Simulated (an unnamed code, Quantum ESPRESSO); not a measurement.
# Cl-SiSi-Cl chair, 1 layer: capacitance across a vacuum gap, part 2 of 4

How does the Fermi level of Cl-SiSi-Cl chair, 1 layer move as charge is added against a counter-electrode?

Quantum ESPRESSO 7.5; plane-wave DFT, PBE, GBRV ultrasoft pseudopotentials; geometry by the unnamed code with PAW datasets.

So far: Set-up; Geometry from the unnamed code.

## (3) SCF with pw.x: charge -0.0349 e

ESM with bc3 puts vacuum below and a metal electrode at the cell's upper end, z = c/2, which holds the counter charge and sets the zero of potential. tot_charge counts missing electrons, so a negative value adds electrons. The energies and forces that the log prints for charged cells are not used here.

Level of this step: plane-wave DFT, PBE, GBRV ultrasoft pseudopotentials (Quantum ESPRESSO 7.5).

q0.in reads:

```
&control
  prefix = 'q0'
  outdir = './out'
  pseudo_dir = './pseudo'
  calculation = 'scf'
  tprnfor = .true.
/
&system
  ibrav = 0
  nat = 4
  ntyp = 2
  ecutwfc = 40
  ecutrho = 200
  occupations = 'smearing'
  smearing = 'fd'
  degauss = 0.004
  assume_isolated = 'esm'
  esm_bc = 'bc3'
  tot_charge = -0.0349
/
&electrons
  conv_thr = 1e-08
  mixing_beta = 0.4
  electron_maxstep = 120
  mixing_mode = 'local-TF'
/
ATOMIC_SPECIES
  Cl  35.4500  cl_pbe_v1.4.uspp.F.UPF
  Si  28.0850  si_pbe_v1.uspp.F.UPF
CELL_PARAMETERS angstrom
  3.94318404866946 0.00000000000000 0.00000000000000
  -1.97159202433473 3.41489755794533 0.00000000000000
  0.00000000000000 0.00000000000000 21.00000000000000
ATOMIC_POSITIONS crystal
  Cl  0.666666666667 0.333333333333 -0.021033636566
  Si  0.666666666667 0.333333333333 0.078024114082
  Si  0.333333333333 0.666666666667 0.112452266314
  Cl  0.333333333333 0.666666666667 0.211509827043
K_POINTS automatic
  24 24 1 0 0 0
```

Command:

```console
$ OMP_NUM_THREADS=1 mpirun -n 4 pw.x -nk 4 -in q0.in > q0.out
```

The program printed:

```text
Program PWSCF v.7.5 starts
[citation notice left out]

     Parallel version (MPI & OpenMP), running on       4 processor cores
     Number of MPI processes:                 4
     Threads/MPI process:                     1

     MPI processes distributed on     1 nodes
[...]
Current dimensions of program PWSCF are:
     Max number of different atomic species (ntypx) = 10
     Max number of k-points (npk) =  40000
     Max angular momentum in pseudopotentials (lmaxx) =  4
     Message from routine setup:
     using ibrav=0 with symmetry is DISCOURAGED, use correct ibrav instead

     K-points division:     npool     =       4
     Subspace diagonalization in iterative solution of the eigenvalue problem:
     a serial algorithm will be used

     G-vector sticks info
     --------------------
     sticks:   dense  smooth     PW     G-vecs:    dense   smooth      PW
     Sum         757     595    187                91079    64929   10557

     Using Slab Decomposition

     bravais-lattice index     =            0
     lattice parameter (alat)  =       7.4515  a.u.
     unit-cell volume          =    1908.2735 (a.u.)^3
     number of atoms/cell      =            4
     number of atomic types    =            2
     number of electrons       =        22.03
     number of Kohn-Sham states=           15
     kinetic-energy cutoff     =      40.0000  Ry
     charge density cutoff     =     200.0000  Ry
     scf convergence threshold =      1.0E-08
     mixing beta               =       0.4000
     number of iterations used =            8  local-TF  mixing
     Exchange-correlation= SLA  PW   PBE  PBE
                           (   1   4   3   4   0   0   0)

     Effective Screening Medium Method
     =================================
     Boundary Conditions: Vacuum-Slab-Metal
     total charge in unit cell        =  -0.0349
     grid points for fit at edges     =        4

     celldm(1)=   7.451538  celldm(2)=   0.000000  celldm(3)=   0.000000
     celldm(4)=   0.000000  celldm(5)=   0.000000  celldm(6)=   0.000000

     crystal axes: (cart. coord. in units of alat)
               a(1) = (   1.000000   0.000000   0.000000 )
               a(2) = (  -0.500000   0.866025   0.000000 )
               a(3) = (   0.000000   0.000000   5.325645 )

     reciprocal axes: (cart. coord. in units 2 pi/alat)
               b(1) = (  1.000000  0.577350 -0.000000 )
               b(2) = (  0.000000  1.154701  0.000000 )
               b(3) = (  0.000000 -0.000000  0.187771 )

     PseudoPot. # 1 for Cl read from file:
     ./pseudo/cl_pbe_v1.4.uspp.F.UPF
     Pseudo is Ultrasoft + core correction, Zval =  7.0
     Generated by new atomic code, or converted to UPF format
     Using radial grid of  909 points,  6 beta functions with:
                l(1) =   0
                l(2) =   0
                l(3) =   1
                l(4) =   1
                l(5) =   2
                l(6) =   2
     Q(r) pseudized with  8 coefficients,  rinner =    1.300   1.300   1.300
                                                       1.300   1.300

     PseudoPot. # 2 for Si read from file:
     ./pseudo/si_pbe_v1.uspp.F.UPF
     Pseudo is Ultrasoft + core correction, Zval =  4.0
     Generated by new atomic code, or converted to UPF format
     Using radial grid of  899 points,  6 beta functions with:
                l(1) =   0
                l(2) =   0
                l(3) =   1
                l(4) =   1
                l(5) =   2
                l(6) =   2
     Q(r) pseudized with  8 coefficients,  rinner =    0.900   0.900   0.900
                                                       0.900   0.900

     atomic species   valence    mass     pseudopotential
     Cl                7.00    35.45000     Cl( 1.00)
     Si                4.00    28.08500     Si( 1.00)

      6 Sym. Ops. (no inversion) found

   Cartesian axes

     site n.     atom                  positions (alat units)
         1        Cl     tau(   1) = (   0.5000000   0.2886751  -0.1120177  )
         2        Si     tau(   2) = (   0.5000000   0.2886751   0.4155288  )
         3        Si     tau(   3) = (  -0.0000000   0.5773503   0.5988809  )
         4        Cl     tau(   4) = (  -0.0000000   0.5773503   1.1264263  )

     number of k points=    61  Fermi-Dirac smearing, width (Ry)=  0.0040
                       cart. coord. in units 2pi/alat
        k(    1) = (   0.0000000   0.0000000   0.0000000), wk =   0.0034722
        k(    2) = (   0.0000000   0.0481125   0.0000000), wk =   0.0208333
        k(    3) = (   0.0000000   0.0962250   0.0000000), wk =   0.0208333
        k(    4) = (   0.0000000   0.1443376   0.0000000), wk =   0.0208333
        k(    5) = (   0.0000000   0.1924501   0.0000000), wk =   0.0208333
        k(    6) = (   0.0000000   0.2405626   0.0000000), wk =   0.0208333
        k(    7) = (   0.0000000   0.2886751   0.0000000), wk =   0.0208333
        k(    8) = (   0.0000000   0.3367877   0.0000000), wk =   0.0208333
        k(    9) = (   0.0000000   0.3849002   0.0000000), wk =   0.0208333
        k(   10) = (   0.0000000   0.4330127   0.0000000), wk =   0.0208333
[...]
k(   61) = (   0.3333333   0.5773503   0.0000000), wk =   0.0069444

     Dense  grid:    91079 G-vectors     FFT dimensions: (  36,  36, 180)

     Smooth grid:    64929 G-vectors     FFT dimensions: (  30,  30, 160)

     Initial potential from superposition of free atoms

     starting charge      21.9986, renormalised to      22.0349

     negative rho (up, down):  3.075E-02 0.000E+00
     Starting wfcs are   16 randomized atomic wfcs

     Self-consistent Calculation

     iteration #  1     ecut=    40.00 Ry     beta= 0.40
     Davidson diagonalization with overlap
     ethr =  1.00E-02,  avg # of iterations =  5.9

     Threshold (ethr) on eigenvalues was too large:
     Diagonalizing with lowered threshold

     Davidson diagonalization with overlap
     ethr =  5.77E-04,  avg # of iterations =  6.6

     negative rho (up, down):  3.140E-02 0.000E+00

     total energy              =     -85.95826247 Ry
     estimated scf accuracy    <       0.10628252 Ry

     iteration #  2     ecut=    40.00 Ry     beta= 0.40
[...]
negative rho (up, down):  3.269E-02 0.000E+00

[...]
total energy              =     -86.01229908 Ry
     estimated scf accuracy    <       0.07709920 Ry

     iteration #  7     ecut=    40.00 Ry     beta= 0.40
[...]
negative rho (up, down):  3.292E-02 0.000E+00

[...]
total energy              =     -86.00315175 Ry
     estimated scf accuracy    <       0.10242092 Ry

     iteration #  8     ecut=    40.00 Ry     beta= 0.40
[...]
negative rho (up, down):  3.241E-02 0.000E+00

[...]
total energy              =     -85.99726796 Ry
     estimated scf accuracy    <       0.07776997 Ry

     iteration #  9     ecut=    40.00 Ry     beta= 0.40
[...]
negative rho (up, down):  3.123E-02 0.000E+00

[...]
total energy              =     -85.97718813 Ry
     estimated scf accuracy    <       0.06206119 Ry

     iteration # 10     ecut=    40.00 Ry     beta= 0.40
[...]
negative rho (up, down):  3.106E-02 0.000E+00

[...]
total energy              =     -85.98170544 Ry
     estimated scf accuracy    <       0.01006555 Ry

     iteration # 11     ecut=    40.00 Ry     beta= 0.40
[...]
negative rho (up, down):  3.059E-02 0.000E+00

[...]
total energy              =     -85.98310025 Ry
     estimated scf accuracy    <       0.00808094 Ry

     iteration # 12     ecut=    40.00 Ry     beta= 0.40
[...]
negative rho (up, down):  2.957E-02 0.000E+00

[...]
total energy              =     -85.97863483 Ry
     estimated scf accuracy    <       0.00948952 Ry

     iteration # 13     ecut=    40.00 Ry     beta= 0.40
[...]
negative rho (up, down):  2.961E-02 0.000E+00

[...]
total energy              =     -85.98119112 Ry
     estimated scf accuracy    <       0.00008265 Ry

     iteration # 14     ecut=    40.00 Ry     beta= 0.40
[...]
c_bands:  1 eigenvalues not converged
     c_bands:  1 eigenvalues not converged
     c_bands:  2 eigenvalues not converged
     c_bands:  1 eigenvalues not converged
     c_bands:  1 eigenvalues not converged
     c_bands:  2 eigenvalues not converged
     c_bands:  1 eigenvalues not converged
     c_bands:  1 eigenvalues not converged
     c_bands:  1 eigenvalues not converged
     c_bands:  1 eigenvalues not converged
     c_bands:  3 eigenvalues not converged
     c_bands:  3 eigenvalues not converged
[...]
negative rho (up, down):  2.963E-02 0.000E+00

[...]
total energy              =     -85.98293142 Ry
     estimated scf accuracy    <       0.00103080 Ry

[...]
iteration # 25     ecut=    40.00 Ry     beta= 0.40
[...]
c_bands:  1 eigenvalues not converged
[...]
negative rho (up, down):  3.018E-02 0.000E+00

[...]
total energy              =     -85.98262736 Ry
     estimated scf accuracy    <       0.00000199 Ry

     iteration # 26     ecut=    40.00 Ry     beta= 0.40
[...]
c_bands:  1 eigenvalues not converged
[...]
negative rho (up, down):  3.031E-02 0.000E+00

[...]
total energy              =     -85.98261678 Ry
     estimated scf accuracy    <       0.00000081 Ry

     iteration # 27     ecut=    40.00 Ry     beta= 0.40
[...]
negative rho (up, down):  3.033E-02 0.000E+00

[...]
total energy              =     -85.98260723 Ry
     estimated scf accuracy    <       0.00000058 Ry

     iteration # 28     ecut=    40.00 Ry     beta= 0.40
[...]
c_bands:  1 eigenvalues not converged
[...]
negative rho (up, down):  3.034E-02 0.000E+00

[...]
total energy              =     -85.98260749 Ry
     estimated scf accuracy    <       0.00000005 Ry

     iteration # 29     ecut=    40.00 Ry     beta= 0.40
[...]
c_bands:  1 eigenvalues not converged
[...]
negative rho (up, down):  3.034E-02 0.000E+00

[...]
total energy              =     -85.98260781 Ry
     estimated scf accuracy    <       0.00000022 Ry

     iteration # 30     ecut=    40.00 Ry     beta= 0.40
[...]
c_bands:  1 eigenvalues not converged
[...]
negative rho (up, down):  3.036E-02 0.000E+00

[...]
total energy              =     -85.98260349 Ry
     estimated scf accuracy    <       0.00000007 Ry

     iteration # 31     ecut=    40.00 Ry     beta= 0.40
[...]
negative rho (up, down):  3.036E-02 0.000E+00

[...]
total energy              =     -85.98260526 Ry
     estimated scf accuracy    <       0.00000016 Ry

     iteration # 32     ecut=    40.00 Ry     beta= 0.40
[...]
negative rho (up, down):  3.037E-02 0.000E+00

[...]
End of self-consistent calculation

          k = 0.0000 0.0000 0.0000 (  8185 PWs)   bands (ev):

   -18.9578 -18.7424 -13.2560  -9.2162  -7.2635  -5.9968  -5.9968  -5.6682
    -5.6682  -3.2304  -3.2304  -1.9520  -0.1508   0.2848   0.2848

          k = 0.0000 0.0481 0.0000 (  8169 PWs)   bands (ev):

   -18.9543 -18.7396 -13.2402  -9.2151  -7.2666  -6.0434  -6.0080  -5.6883
    -5.6725  -3.3809  -3.2580  -1.8477  -0.0878   0.2794   0.3524

          k = 0.0000 0.0962 0.0000 (  8181 PWs)   bands (ev):

   -18.9440 -18.7315 -13.1927  -9.2129  -7.2763  -6.1791  -6.0405  -5.7449
    -5.6853  -3.7176  -3.3336  -1.6413  -0.0272   0.3936   0.5476

          k = 0.0000 0.1443 0.0000 (  8195 PWs)   bands (ev):

   -18.9275 -18.7186 -13.1139  -9.2127  -7.2942  -6.3907  -6.0913  -5.8295
    -5.7057  -4.1069  -3.4412  -1.4424  -0.1166   0.7451   0.8490

          k = 0.0000 0.1925 0.0000 (  8191 PWs)   bands (ev):

   -18.9060 -18.7016 -13.0043  -9.2204  -7.3234  -6.6561  -6.1559  -5.9311
    -5.7326  -4.4895  -3.5635  -1.2885  -0.2396   1.1311   1.2320

          k = 0.0000 0.2406 0.0000 (  8177 PWs)   bands (ev):

   -18.8807 -18.6817 -12.8649  -9.2453  -7.3711  -6.9428  -6.2292  -6.0385
    -5.7642  -4.8406  -3.6869  -1.2032  -0.3238   1.3528   1.6683

[...]
the Fermi energy is    -1.7337 ev

!    total energy              =     -85.98260426 Ry
     estimated scf accuracy    <          2.1E-09 Ry
     smearing contrib. (-TS)   =      -0.00017519 Ry
     internal energy E=F+TS    =     -85.98242908 Ry

     The total energy is F=E-TS. E is the sum of the following terms:
     one-electron contribution =   -3521.24428383 Ry
     hartree contribution      =    1764.20371296 Ry
     xc contribution           =     -27.45809391 Ry
     ewald contribution        =    1698.51623570 Ry

     convergence has been achieved in  32 iterations

     negative rho (up, down):  3.037E-02 0.000E+00

     Forces acting on atoms (cartesian axes, Ry/au):

     atom    1 type  1   force =     0.00000000    0.00000000    0.00120764
     atom    2 type  2   force =     0.00000000   -0.00000000    0.00304624
     atom    3 type  2   force =     0.00000000    0.00000000   -0.00987446
     atom    4 type  1   force =     0.00000000    0.00000000    0.00592984

     Total force =     0.011975     Total SCF correction =     0.000091

[...]
=------------------------------------------------------------------------------=
   JOB DONE.
=------------------------------------------------------------------------------=
[...]
```

This step gave:

* Fermi energy: -1.734 eV
* vacuum line at the lower end of the cell, over the Fermi level: 4.393 eV
* slope of the potential above: -0.4687 eV/Å
* vacuum line at the upper end of the cell, over the Fermi level: 1.734 eV

Electrostatic potential energy of an electron; zero at the Fermi level. Potential energy, planar mean against z:

| z (Å) | potential energy, planar mean (eV) |
| --- | --- |
| -10.5 | 4.39 |
| -10.0 | 4.39 |
| -9.5 | 4.39 |
| -9.0 | 4.39 |
| -8.5 | 4.39 |
| -8.0 | 4.39 |
| -7.5 | 4.39 |
| -7.0 | 4.39 |
| -6.5 | 4.39 |
| -6.0 | 4.39 |
| -5.5 | 4.39 |
| -5.0 | 4.39 |
| -4.5 | 4.39 |
| -4.0 | 4.39 |
| -3.5 | 4.39 |
| -3.0 | 4.39 |
| -2.5 | 4.37 |
| -2.0 | 4.26 |
| -1.5 | 3.60 |
| -1.0 | -0.196 |
| -0.5 | -8.35 |
| 0.0 | -2.92 |
| 0.5 | 0.985 |
| 1.0 | -2.77 |
| 1.5 | -9.30 |
| 2.0 | -12.3 |
| 2.5 | -9.33 |
| 3.0 | -2.78 |
| 3.5 | 0.903 |
| 4.0 | -3.07 |
| 4.5 | -8.50 |
| 5.0 | -0.480 |
| 5.5 | 3.24 |
| 6.0 | 3.69 |
| 6.5 | 3.58 |
| 7.0 | 3.37 |
| 7.5 | 3.14 |
| 8.0 | 2.91 |
| 8.5 | 2.67 |
| 9.0 | 2.44 |
| 9.5 | 2.20 |
| 10.0 | 1.97 |

The run needed 32 iterations to bring the estimated error under 1e-08 Ry.

Inside the slab this potential holds the local part of the pseudopotentials, which can be repulsive at the nuclei; only its value in the vacuum has a meaning of its own.

Gauss's law asks for a slope of 180.95 q/A = -0.469 eV/Å in the gap; the run gives -0.469.

## (4) SCF with pw.x: charge -0.0174 e

The charge is stepped; where the run before has converged, its density is the start.

q1.in is the input of step 3 with these lines changed:

```diff
@@ -1,3 +1,3 @@
 &control
-  prefix = 'q0'
+  prefix = 'q1'
   outdir = './out'
@@ -18,3 +18,3 @@
   esm_bc = 'bc3'
-  tot_charge = -0.0349
+  tot_charge = -0.0174
 /
@@ -25,2 +25,3 @@
   mixing_mode = 'local-TF'
+  startingpot = 'file'
 /
```

Command:

```console
$ cp -r out/q0.save out/q1.save
$ OMP_NUM_THREADS=1 mpirun -n 4 pw.x -nk 4 -in q1.in > q1.out
```

The program printed:

```text
[banner, memory and clock lines left out]
Program PWSCF v.7.5 starts
[...]
Message from routine setup:
[...]
number of electrons       =        22.02
     number of Kohn-Sham states=           15
     kinetic-energy cutoff     =      40.0000  Ry
     charge density cutoff     =     200.0000  Ry
[...]
number of k points=    61  Fermi-Dirac smearing, width (Ry)=  0.0040
[...]
Dense  grid:    91079 G-vectors     FFT dimensions: (  36,  36, 180)
[...]
The initial density is read from file :
[...]
negative rho (up, down):  3.035E-02 0.000E+00
     Starting wfcs are   16 randomized atomic wfcs
[...]
negative rho (up, down):  3.036E-02 0.000E+00
[...]
estimated scf accuracy    <       0.00401524 Ry
[...]
negative rho (up, down):  3.061E-02 0.000E+00
[...]
estimated scf accuracy    <       0.00293941 Ry
[...]
negative rho (up, down):  3.033E-02 0.000E+00
[...]
estimated scf accuracy    <       0.00043071 Ry
[...]
negative rho (up, down):  3.011E-02 0.000E+00
[...]
estimated scf accuracy    <       0.00016591 Ry
[...]
negative rho (up, down):  3.007E-02 0.000E+00
[...]
estimated scf accuracy    <       0.00004782 Ry
[...]
negative rho (up, down):  3.008E-02 0.000E+00
[...]
estimated scf accuracy    <       0.00004993 Ry
[...]
negative rho (up, down):  3.014E-02 0.000E+00
[...]
estimated scf accuracy    <       0.00001367 Ry
[...]
negative rho (up, down):  3.017E-02 0.000E+00
[...]
estimated scf accuracy    <       0.00000387 Ry
[...]
negative rho (up, down):  3.023E-02 0.000E+00
[...]
estimated scf accuracy    <       0.00000668 Ry
[...]
negative rho (up, down):  3.033E-02 0.000E+00
[...]
estimated scf accuracy    <       0.00000368 Ry
[...]
negative rho (up, down):  3.031E-02 0.000E+00
[...]
estimated scf accuracy    <       0.00000085 Ry
[...]
negative rho (up, down):  3.033E-02 0.000E+00
[...]
estimated scf accuracy    <       0.00000062 Ry
[...]
negative rho (up, down):  3.039E-02 0.000E+00
[...]
estimated scf accuracy    <       0.00000018 Ry
[...]
negative rho (up, down):  3.038E-02 0.000E+00
[...]
estimated scf accuracy    <       0.00000002 Ry
[...]
negative rho (up, down):  3.038E-02 0.000E+00
[...]
estimated scf accuracy    <       0.00000001 Ry
[...]
negative rho (up, down):  3.039E-02 0.000E+00
[...]
the Fermi energy is    -3.1486 ev
!    total energy              =     -85.97946779 Ry
     estimated scf accuracy    <          9.2E-09 Ry
     smearing contrib. (-TS)   =      -0.00010654 Ry
     internal energy E=F+TS    =     -85.97936125 Ry
[...]
one-electron contribution =   -3519.14817889 Ry
     hartree contribution      =    1762.10149645 Ry
     xc contribution           =     -27.44891451 Ry
     ewald contribution        =    1698.51623570 Ry
     convergence has been achieved in  16 iterations
     negative rho (up, down):  3.039E-02 0.000E+00
[...]
Total force =     0.006066     Total SCF correction =     0.000186
[...]
```

Read from the output:

| Quantity | Value |
| --- | --- |
| Fermi energy | -3.149 eV |
| vacuum line at the lower end of the cell, over the Fermi level | 4.479 eV |
| slope of the potential above | -0.2337 eV/Å |
| vacuum line at the upper end of the cell, over the Fermi level | 3.149 eV |

The electrode's potential over the Fermi level goes from 1.734 to 3.149 eV, the far face's from 4.393 to 4.479 eV.

(Part 2 of 4 ends here.)

[Logs are printed without paths, hosts, clocks, repeated set-up lines and the standing remarks that a program may print on its own settings, such as how far it seeks lower states.]

[Hosts, paths, dates, database ids (printed as entryN), source tags and the programs' standing remarks are cut or masked in the printed files.]

[Maps of the electrostatic potential energy from the unnamed code leave out the sawtooth potential of an applied field or a dipole correction, so their vacuum need not be flat; planar profiles and work functions include it.]
